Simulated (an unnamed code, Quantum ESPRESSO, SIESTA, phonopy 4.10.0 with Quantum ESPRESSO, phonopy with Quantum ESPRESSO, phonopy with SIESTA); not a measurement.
**Sr2C (Fm-3m): phonons from several programs**

Aim: the phonons of Sr2C (Fm-3m) from the forces of several programs and bases.

Method: DFT LDA, scalar-relativistic, plane waves, JTH PAW pseudopotentials (first level), in Quantum ESPRESSO 7.5.

The structure was built from a prototype and need not be the compound's stable phase.

**1. The structure**

The structure is cubic, space group Fm-3m (No. 225). The conventional cell has a = 7.251 Å, b = 7.251 Å, c = 7.251 Å, α = 90.00°, β = 90.00°, γ = 90.00°. Nearest to Sr lie 4 C at 3.14 Å. Nearest to C lie 8 Sr at 3.14 Å. Farther neighbours are not listed.

**2. A first look**

A cheap run with smearing and empty bands tells whether the crystal has a gap, which sets the smearing width and the k meshes later on.

This step: DFT LDA, scalar-relativistic, plane waves, PAW; PAW set soft_1 (unnamed code).

input.yaml

```yaml
crystal:
  lattice:
    - [0.0, 3.62562, 3.62562]
    - [3.62562, 0.0, 3.62562]
    - [3.62562, 3.62562, 0.0]
  atoms:
    - { symbol: Sr, position: [0.25, 0.25, 0.25] }
    - { symbol: Sr, position: [0.75, 0.75, 0.75] }
    - { symbol: C, position: [0.0, 0.0, 0.0] }
kpoints:
  mp_grid: { grid: [4, 4, 4] }
hamiltonian:
  xc: lda
  pseudopotentials: { kind: paw, paw: { folder: soft_1 }, xc_functional: pbe }
scf:
  occupations: { method: gaussian, width: 0.1 }
output:
  forces: true
  stress: true
  eigenvalues: true
```

Started as:

```console
dft run input.yaml --threads 4 --pin off --max-ram 17408MiB --backend cpu --events-out ev --progress --plain --runs-dir out
```

Numbers of over 12 decimals in the logs are rounded to 6 here.

The program printed:

```text
Engine: dft, aarch64-unknown-linux-gnu
Pseudopotentials: kind: paw
Pseudopotential: Sr, paw, valence charge 10, recommended cutoff 420 eV (normal), soft_1/Sr.paw
Pseudopotential: C, paw, valence charge 4, recommended cutoff 420 eV (normal), soft_1/C.paw
Functional definition: SPW92
  exchange = slater_x
  correlation = pw_c
Crystal: 3 atoms, lattice volume = 95.318 Å³
Basis set: ecut = 420 eV, 1837 PW (Γ)
Bands: 16, of which v1, the nominal top of the filled ones, is band 12 counted from 1 (11 counted from 0)
Symmetry: 48 space group operations
Space group: Fm-3m (ITA 225), of the structure as read, at distance tolerance 4.6e-5 Å
k-points: 8 of 64
Non-local potential: Sr, projectors of the file, l = 0: 3, l = 1: 2, l = 2: 2
Non-local potential: C, projectors of the file, l = 0: 2, l = 1: 2, l = 2: 1
PAW form: soft (Blöchl's): semilocal exchange-correlation on the pseudo side does not see the compensation charge
[...]
E_ewald      = -1327.109041
  E_core_change = 0.651102  (= ΣΔE_core)
  E_smearing   = -0.005366  (= −TS)
  E_closure    = 0.000000  (closes the sum)
  Σ components = -7129.296054   (vs F -7129.296054, Δ=0.00e0)
--- Forces (eV/Å), atoms counted from 1 ---
  atom   1  Sr    -0.00000000     0.00000000    -0.00000000
  atom   2  Sr    -0.00000000     0.00000000    -0.00000000
  atom   3  C     -0.00000000     0.00000000    -0.00000000
  max |Σ_I F_I| component: 1.85e-16 eV/Å
--- Stress (GPa, compression-positive) ---
       -7.631411      -0.000000       0.000000
        0.000000      -7.631411       0.000000
       -0.000000       0.000000      -7.631411
  P = ⅓ Tr σ = -7.6314 GPa (-76.314 kbar)
--- Band table (eV; the first three rows and the last of 8) ---
  k-point 0: bands = [... 8 lower, -1.8444, 5.0032, 5.0032, 5.0032, 5.2779, 7.2374, 7.2374, 10.1818]
  k-point 1: bands = [... 8 lower, -1.6717, 4.2283, 5.2454, 5.2454, 7.0796, 7.5848, 7.5848, 8.9513]
  k-point 2: bands = [... 8 lower, -1.5076, 4.2832, 5.5235, 5.5235, 7.8215, 8.1163, 8.2530, 8.2530]
  k-point 7: bands = [... 8 lower, -1.4306, 4.8233, 4.8233, 5.7794, 6.2137, 8.1762, 8.1762, 9.2815]
[key lines of the parts left out:]
SCF converged after 7 iterations
Free energy (F): -7129.296054 eV
Fermi energy:    5.924792 eV
```

Wall time 0.85 s (4 threads of Arm Neoverse V2, shared host); peak memory 0.29 GiB.

Numbers from this step:

```yaml
pressure: -7.631 GPa
volume_per_atom: 31.77 Å³
gap_on_the_k_mesh: 0 eV
```

No gap opens on this mesh, so smearing is kept; the start stands at -7.6 GPa.

**3. Relaxing the cell, Quantum ESPRESSO LDA**

A level has its own equilibrium cell, which is sought here; levels that aren't relaxed below take the first one's cell. Plane waves with JTH PAW potentials: the basis doesn't move with the atoms and converges with the cutoff.

This step: DFT LDA, scalar-relativistic, plane waves, JTH PAW pseudopotentials (Quantum ESPRESSO 7.5).

relax.py

```python
import os
import numpy as np
from ase.io import read, write
from ase.calculators.espresso import Espresso, EspressoProfile
from ase.constraints import FixSymmetry
from ase.optimize import BFGS
from ase.filters import FrechetCellFilter

def calculator(label):
    return Espresso(profile=EspressoProfile(command='mpirun -n 4 pw.x -nk 4', pseudo_dir=os.path.abspath('pseudo')), directory=label,
                    pseudopotentials={'Sr': 'Sr.upf', 'C': 'C.upf'}, kpts=(10, 10, 10),
                    input_data=dict(ecutwfc=68.0, ecutrho=340.0, occupations='smearing', smearing='fd', degauss=0.00735, conv_thr=1e-10,
                                    mixing_beta=0.7, electron_maxstep=200, tprnfor=True, tstress=True))

atoms = read('POSCAR')
atoms.set_constraint(FixSymmetry(atoms, symprec=1e-3))
atoms.calc = calculator('relax')
opt = BFGS(FrechetCellFilter(atoms), trajectory='relax.traj')
if not opt.run(fmax=0.002, steps=80):
    raise RuntimeError('relaxation not converged')
print('cell', atoms.cell.cellpar().round(4), 'volume per atom', round(atoms.get_volume() / len(atoms), 4))
```

POSCAR

```
Sr C 
 1.0000000000000000
     0.0000000000000000    3.6256200000000001    3.6256200000000001
     3.6256200000000001    0.0000000000000000    3.6256200000000001
     3.6256200000000001    3.6256200000000001    0.0000000000000000
 Sr  C  
   2   1
Direct
  0.2500000000000000  0.2500000000000000  0.2500000000000000
  0.7500000000000000  0.7500000000000000  0.7500000000000000
  0.0000000000000000  0.0000000000000000 -0.0000000000000000
```

Started as:

```console
python relax.py
```

The program printed:

```text
[clock times left out]
Step          Energy          fmax
BFGS:    0    -7118.892771        1.526244
BFGS:    1    -7118.990077        1.450512
BFGS:    2    -7119.613796        0.573832
BFGS:    3    -7119.692150        0.205551
BFGS:    4    -7119.701740        0.019906
BFGS:    5    -7119.701826        0.000635
cell [ 4.6067  4.6067  4.6067 60.     60.     60.    ] volume per atom 23.0433
```

The steps of the relaxation:

| step | energy less that of the first step (eV) | volume (Å³) |
| --- | --- | --- |
| 1 | 0.0000 | 95.32 |
| 2 | -0.0973 | 93.26 |
| 3 | -0.7210 | 76.36 |
| 4 | -0.7994 | 66.99 |
| 5 | -0.8090 | 69.34 |
| 6 | -0.8091 | 69.13 |

| conventional cell, symmetrised | before | after | change |
| --- | --- | --- | --- |
| a (Å) | 7.251 | 6.515 | -10.2 % |
| b (Å) | 7.251 | 6.515 | -10.2 % |
| c (Å) | 7.251 | 6.515 | -10.2 % |
| volume (Å³/atom) | 31.77 | 23.04 | -27.5 % |

Final coordinates:

```
Sr C
1.0
     0.00000    3.25746    3.25746
     3.25746    0.00000    3.25746
     3.25746    3.25746    0.00000
Sr C
2 1
Direct
  0.25000 0.25000 0.25000
  0.75000 0.75000 0.75000
  0.00000 0.00000 0.00000
```

Worked out from the results:

- volume per atom: 23.04 Å³

The cutoff is raised for this step, since the stress converges more slowly than the forces and a low one would shrink the cell.

**4. Displaced cells, Quantum ESPRESSO LDA (own cell)**

Moving one atom of a 2×2×2 supercell by 0.02 Å and reading all forces gives a row of force constants; symmetry keeps the number of cells small.

forces.py

```python
import os
import numpy as np
from ase.io import read, write
from ase.calculators.espresso import Espresso, EspressoProfile
from glob import glob

def calculator(label):
    return Espresso(profile=EspressoProfile(command='mpirun -n 4 pw.x -nk 4', pseudo_dir=os.path.abspath('pseudo')), directory=label,
                    pseudopotentials={'Sr': 'Sr.upf', 'C': 'C.upf'}, kpts=(4, 4, 4),
                    input_data=dict(ecutwfc=50.0, ecutrho=250.0, occupations='smearing', smearing='fd', degauss=0.00735, conv_thr=1e-10,
                                    mixing_beta=0.7, electron_maxstep=200, tprnfor=True, tstress=False))

forces = []
for name in sorted(glob('POSCAR-*')):
    atoms = read(name, format='vasp')
    atoms.calc = calculator(name.replace('POSCAR', 'disp'))
    forces.append(atoms.get_forces())
    print(name, 'energy', round(atoms.get_potential_energy(), 6), 'eV  largest force', round(float(abs(forces[-1]).max()), 5), 'eV/A', flush=True)
np.save('forces.npy', np.array(forces))
```

POSCAR

```
Sr C 
 1.0000000000000000
     0.0000000000000000    3.2574558999999992    3.2574559000000005
     3.2574559000000001    0.0000000000000000    3.2574559000000005
     3.2574559000000001    3.2574559000000001    0.0000000000000000
 Sr  C  
   2   1
Direct
  0.2499999999999999  0.2500000000000001  0.2500000000000000
  0.7499999999999999  0.7500000000000002  0.7499999999999999
  0.0000000000000000  0.0000000000000000  0.0000000000000000
```

displace.py

```python
import phonopy
from phonopy.interface.calculator import read_crystal_structure, write_supercells_with_displacements

cell, info = read_crystal_structure('POSCAR', interface_mode='vasp')
ph = phonopy.Phonopy(cell, supercell_matrix=[2, 2, 2], primitive_matrix='P')
ph.generate_displacements(distance=0.02)
write_supercells_with_displacements('vasp', ph.supercell, ph.supercells_with_displacements)
ph.save('phonopy_disp.yaml')
print(len(ph.supercells_with_displacements), 'displaced supercells of', len(ph.supercell), 'atoms')
```

Started as:

```console
python displace.py
python forces.py
```

The program printed:

```text
POSCAR-001 energy -56957.576296 eV  largest force 0.05621 eV/A
POSCAR-002 energy -56957.576513 eV  largest force 0.04081 eV/A
```

The largest force components lie between 0.041 and 0.056 eV/Å. The forces are taken at 50 Ry, well under the cutoff of the relaxation, so they carry a larger basis error.

**5. Force constants by phonopy, Quantum ESPRESSO LDA (own cell)**

Forces over shifts give the constants, symmetry fills in the rest, and the drift of the forces is removed so that the acoustic modes vanish at Γ. Only wavevectors that fit the supercell are exact.

phonons.py

```python
import numpy as np
import phonopy

ph = phonopy.load('phonopy_disp.yaml', produce_fc=False, is_nac=False)
f = np.load('forces.npy')
ph.forces = f - f.mean(axis=1, keepdims=True)
ph.produce_force_constants()
ph.symmetrize_force_constants()
ph.run_mesh([2, 2, 2], is_gamma_center=True)
for q, w, x in zip(ph.mesh.qpoints, ph.mesh.weights, ph.mesh.frequencies):
    print('q', np.round(q, 4), 'weight', w, 'THz', np.round(x, 3))
ph.run_mesh([15, 15, 15], is_gamma_center=True)
ph.run_thermal_properties(temperatures=[100, 300], cutoff_frequency=0.05)
for t, F, S, C in zip(*ph.thermal_properties.thermal_properties):
    print(f'T {t:.0f} K  F {F:.3f} kJ/mol  S {S:.3f} J/K/mol  Cv {C:.3f} J/K/mol')
```

Started as:

```console
python phonons.py
```

The program printed:

```text
q [0. 0. 0.] weight 1 THz [-0.    -0.    -0.     3.834  3.834  3.834  7.361  7.361  7.361]
q [-0.5  0.   0. ] weight 4 THz [2.978 2.978 3.1   3.547 3.547 3.821 6.727 6.727 9.657]
q [-0.5 -0.5  0. ] weight 3 THz [-0.946  1.754  1.754  4.076  4.076  4.933  5.683  5.683 10.785]
T 100 K  F 6.473 kJ/mol  S 42.719 J/K/mol  Cv 50.320 J/K/mol
T 300 K  F -9.839 kJ/mol  S 111.548 J/K/mol  Cv 70.513 J/K/mol
```

Worked out from the results:

```yaml
share_of_modes_beyond_3i_cm_minus1_on_the_dense_interpolated_mesh: 0.0038
lowest_frequency_on_the_path: -31.56 cm⁻¹
highest_optical_zone_centre_mode_no_lo_to_term: 245.6 cm⁻¹
lowest_optical_zone_centre_mode: 127.9 cm⁻¹
lowest_mode_on_the_q_mesh_acoustic_ones_at_the_zone_centre_apart: -31.56 cm⁻¹
```

No LO-TO term; unit eigenvectors of the mass-weighted matrix. Modes at Γ, with each element's share of the kinetic energy:

| mode | frequency (cm⁻¹) | symmetry | Sr % | C % |
| --- | --- | --- | --- | --- |
| 1 | 0.0 | T1u | 94 | 6 |
| 2 | 0.0 | T1u | 94 | 6 |
| 3 | 0.0 | T1u | 94 | 6 |
| 4 | 127.9 | T2g | 100 | 0 |
| 5 | 127.9 | T2g | 100 | 0 |
| 6 | 127.9 | T2g | 100 | 0 |
| 7 | 245.6 | T1u | 6 | 94 |
| 8 | 245.6 | T1u | 6 | 94 |
| 9 | 245.6 | T1u | 6 | 94 |

Displacements in mode 6 (127.9 cm⁻¹), the largest set to 1:
```
Sr1 -0.20  0.77  1.00
Sr2  0.20 -0.77 -1.00
C3   0.00  0.00  0.00
```

Displacements in mode 9 (245.6 cm⁻¹), the largest set to 1:
```
Sr1  0.00 -0.01 -0.07
Sr2  0.00 -0.01 -0.07
C3   0.00  0.20  1.00
```

Frequencies (cm⁻¹) at each irreducible wavevector; negative means imaginary. Frequencies by wavevector:

| q (fractions) | star | mode 1 | mode 2 | mode 3 | mode 4 | mode 5 | mode 6 | mode 7 | mode 8 | mode 9 |
| --- | --- | --- | --- | --- | --- | --- | --- | --- | --- | --- |
| 0 0 0 | 1 | 0 | 0 | 0 | 127.9 | 127.9 | 127.9 | 245.6 | 245.6 | 245.6 |
| -0.5 0 0 | 4 | 99.33 | 99.33 | 103.4 | 118.3 | 118.3 | 127.5 | 224.4 | 224.4 | 322.1 |
| -0.5 -0.5 0 | 3 | -31.56 | 58.49 | 58.49 | 136 | 136 | 164.6 | 189.6 | 189.6 | 359.8 |

Phonopy, no LO-TO term. The phonon branches at the labelled points (cm⁻¹):

| point | branch 1 | branch 2 | branch 3 | branch 4 | branch 5 | branch 6 | branch 7 | branch 8 | branch 9 |
| --- | --- | --- | --- | --- | --- | --- | --- | --- | --- |
| Γ | 0 | 0 | 0 | 128 | 128 | 128 | 246 | 246 | 246 |
| halfway | 39 | 39 | 90 | 120 | 136 | 136 | 222 | 222 | 309 |
| X | -32 | 58 | 58 | 136 | 136 | 165 | 190 | 190 | 360 |
| halfway | -23 | 63 | 64 | 137 | 137 | 163 | 191 | 205 | 350 |
| U | 24 | 73 | 77 | 135 | 136 | 160 | 198 | 240 | 324 |
| jump to K | 24 | 73 | 77 | 135 | 136 | 160 | 198 | 240 | 324 |
| halfway | 44 | 92 | 98 | 112 | 116 | 140 | 232 | 241 | 290 |
| Γ | 0 | 0 | 0 | 128 | 128 | 128 | 246 | 246 | 246 |
| halfway | 67 | 67 | 75 | 124 | 124 | 128 | 236 | 236 | 286 |
| L | 99 | 99 | 103 | 118 | 118 | 128 | 224 | 224 | 322 |
| halfway | 67 | 69 | 105 | 116 | 142 | 145 | 210 | 258 | 304 |
| W | 38 | 42 | 110 | 110 | 149 | 156 | 193 | 288 | 288 |
| halfway | -12 | 55 | 78 | 132 | 141 | 162 | 191 | 222 | 341 |
| X | -32 | 58 | 58 | 136 | 136 | 165 | 190 | 190 | 360 |

The phonon branches as a text plot (rows in cm⁻¹):

```
    352 |         ******                                      ***
    335 |        *      **                                   *
    319 |       *                              ******       *
    303 |      *          **                 **      ***   *
    286 |    **             ******          *           ***
    270 |   *               **    **      **           *   *
    254 | **              **  **    *** **           **     *
    237 |*****           *      ***************     *        *
    221 |     ***       *    ***               *******
    205 |        **    *  ***                         ***     **
    189 |          *******                               ********
    172 |            **                                         *
    156 |         ***  *******                         *********
    140 |    ***************  *****                 ****    *****
    123 |****  *            *** ***********************     **
    107 |    **              ****               ************
     91 |    * *          ****  **           **** ***       **
     74 |   *   *       ****     **         **       **       *
     58 |        ********         **      **           **    ****
     42 |  *  *****       ******** **    **             *****
     25 | * **           *        ***** *                   *
      9 | **       *                ***                      *
     -7 |*              *              *
    -23 |           ****                                      ***
         Γ           X  U|K            Γ         L        W     X
```

The phonon density of states has structure finer than the step of the table below, so its rows give means over 10 cm⁻¹, whole bins alone (the curve runs from -39.4 to 380 cm⁻¹). Peaks (cm⁻¹: height): C 234.6: 0.0417, 308.4: 0.0281; Sr 55.4: 0.0493, 97.6: 0.0484, 134.5: 0.0952.

Phonopy on the run's constants, 15x15x15 mesh, Gaussian sigma 3.0 cm-1. Phonon density of states against wavenumber; means over each step; values in 1/cm⁻¹/cell:

| wavenumber (cm⁻¹) | C | Sr |
| --- | --- | --- |
| -30 | 0 | 6.9e-4 |
| -20 | 0 | 0.00168 |
| -10 | 1.0e-7 | 7.9e-4 |
| 0 | 7.6e-6 | 3.3e-4 |
| 10 | 2.8e-5 | 0.00145 |
| 20 | 1.2e-4 | 0.00530 |
| 30 | 2.7e-4 | 0.00968 |
| 40 | 5.6e-4 | 0.0215 |
| 50 | 8.6e-4 | 0.0434 |
| 60 | 7.7e-4 | 0.0452 |
| 70 | 6.3e-4 | 0.0380 |
| 80 | 5.4e-4 | 0.0361 |
| 90 | 5.7e-4 | 0.0394 |
| 100 | 5.8e-4 | 0.0431 |
| 110 | 2.7e-4 | 0.0311 |
| 120 | 3.4e-4 | 0.0570 |
| 130 | 7.9e-4 | 0.0814 |
| 140 | 0.00160 | 0.0780 |
| 150 | 6.2e-4 | 0.0385 |
| 160 | 1.1e-4 | 0.0174 |
| 170 | 6.4e-6 | 0.00124 |
| 180 | 1.5e-4 | 1.4e-5 |
| 190 | 0.00938 | 8.1e-4 |
| 200 | 0.0226 | 0.00119 |
| 210 | 0.0256 | 8.9e-4 |
| 220 | 0.0289 | 0.00102 |
| 230 | 0.0360 | 0.00147 |
| 240 | 0.0347 | 0.00139 |
| 250 | 0.0155 | 3.5e-4 |
| 260 | 0.0120 | 2.0e-4 |
| 270 | 0.00840 | 1.5e-4 |
| 280 | 0.00744 | 1.5e-4 |
| 290 | 0.0110 | 2.2e-4 |
| 300 | 0.0218 | 3.3e-4 |
| 310 | 0.0256 | 3.2e-4 |
| 320 | 0.0152 | 1.4e-4 |
| 330 | 0.00771 | 3.2e-5 |
| 340 | 0.00512 | 1.1e-5 |
| 350 | 0.00334 | 1.6e-6 |
| 360 | 8.7e-4 | 0 |
| 370 | 8.5e-6 | 0 |

The thermal lines of the log leave the imaginary modes out and are not taken as results.

The lowest mode on the 2×2×2 mesh, acoustic ones at Γ apart, is imaginary, 32i cm⁻¹.

**6. Relaxing the cell, SIESTA LDA TZP**

A level has its own equilibrium cell, which is sought here; levels that aren't relaxed below take the first one's cell. Strictly confined atomic orbitals (TZP) keep the basis small; forces then carry an error of the basis and a ripple from the real-space grid.

This step: DFT LDA, numerical atomic orbitals (TZP), PseudoDojo norm-conserving pseudopotentials converted to PSML (SIESTA 5.4.2).

relax.py

```python
import os
import numpy as np
from ase.io import read, write
from ase.units import Rydberg
from ase.calculators.siesta import Siesta
from ase.calculators.siesta.parameters import Species
from ase.constraints import FixSymmetry
from ase.optimize import BFGS
from ase.filters import FrechetCellFilter

def calculator(label):
    return Siesta(label='siesta', directory=label, command='mpirun -n 4 siesta < PREFIX.fdf > PREFIX.out', xc='PW92', basis_set='TZP',
                  energy_shift=0.02 * Rydberg, mesh_cutoff=800 * Rydberg, spin='non-polarized', pseudo_path=os.path.abspath('pseudo'), symlink_pseudos=True,
                  species=[Species(symbol=e, basis_set='TZP', pseudopotential=e + '.psml') for e in ['Sr', 'C']],
                  fdf_arguments={'kgrid.MonkhorstPack': ['12 0 0 0.0', '0 12 0 0.0', '0 0 12 0.0'], 'SCF.DM.Tolerance': 1e-6, 'MaxSCFIterations': 200, 'SCF.MustConverge': True,
                                 'ElectronicTemperature': '0.1 eV', 'SCF.Mixer.Weight': 0.2, 'SCF.Mixer.History': 8, 'Diag.ParallelOverK': True,
                                 'Grid.CellSampling': ['0.5 0.5 0.0', '0.5 0.0 0.5', '0.0 0.5 0.5']})

atoms = read('POSCAR')
atoms.set_constraint(FixSymmetry(atoms, symprec=1e-3))
atoms.calc = calculator('relax')
opt = BFGS(FrechetCellFilter(atoms), trajectory='relax.traj')
if not opt.run(fmax=0.002, steps=80):
    raise RuntimeError('relaxation not converged')
print('cell', atoms.cell.cellpar().round(4), 'volume per atom', round(atoms.get_volume() / len(atoms), 4))
```

POSCAR is that of step 4.

Started as:

```console
python relax.py
```

The program printed:

```text
[clock times left out]
Step          Energy          fmax
BFGS:    0    -2020.559783        1.041414
BFGS:    1    -2020.603463        0.923783
BFGS:    2    -2020.801233        0.245696
BFGS:    3    -2020.818886        0.030377
BFGS:    4    -2020.819144        0.001231
cell [ 4.8916  4.8916  4.8916 60.     60.     60.    ] volume per atom 27.5883
```

The steps of the relaxation:

| step | energy less that of the first step (eV) | largest force (eV/Å) | volume (Å³) |
| --- | --- | --- | --- |
| 1 | 0.0000 | 0.0000 | 69.13 |
| 2 | -0.0437 | 0.0003 | 70.17 |
| 3 | -0.2414 | 0.0001 | 78.86 |
| 4 | -0.2591 | 0.0001 | 82.27 |
| 5 | -0.2594 | 0.0001 | 82.76 |

| conventional cell, symmetrised | before | after | change |
| --- | --- | --- | --- |
| a (Å) | 6.515 | 6.918 | +6.2 % |
| b (Å) | 6.515 | 6.918 | +6.2 % |
| c (Å) | 6.515 | 6.918 | +6.2 % |
| volume (Å³/atom) | 23.04 | 27.59 | +19.7 % |

Final coordinates:

```cif
data_structure
_symmetry_space_group_name_H-M 'P 1'
_symmetry_Int_Tables_number 1
_cell_length_a 4.8916
_cell_length_b 4.8916
_cell_length_c 4.8916
_cell_angle_alpha 60.000
_cell_angle_beta 60.000
_cell_angle_gamma 60.000
_cell_volume 82.76
loop_
_atom_site_label
_atom_site_type_symbol
_atom_site_fract_x
_atom_site_fract_y
_atom_site_fract_z
_atom_site_occupancy
Sr1 Sr 0.25000 0.25000 0.25000 1
Sr2 Sr 0.75000 0.75000 0.75000 1
C3 C 0.00000 0.00000 0.00000 1
```

Numbers from this step:

| Property | Result |
| --- | --- |
| volume per atom | 27.59 Å³ |

Its volume is 19.7 % above that of the first level, more than one functional should allow: the basis or the potentials of one of the two are at fault.

(Part 1 of 2 ends here.)

[Host names and launcher messages were left out of these logs when they were recorded.]

[Logs are printed without paths, hosts, clocks, repeated set-up lines and the standing remarks that a program may print on its own settings, such as how far it seeks lower states.]

[Hosts, paths, dates, database ids (printed as entryN), source tags and the programs' standing remarks are cut or masked in the printed files.]
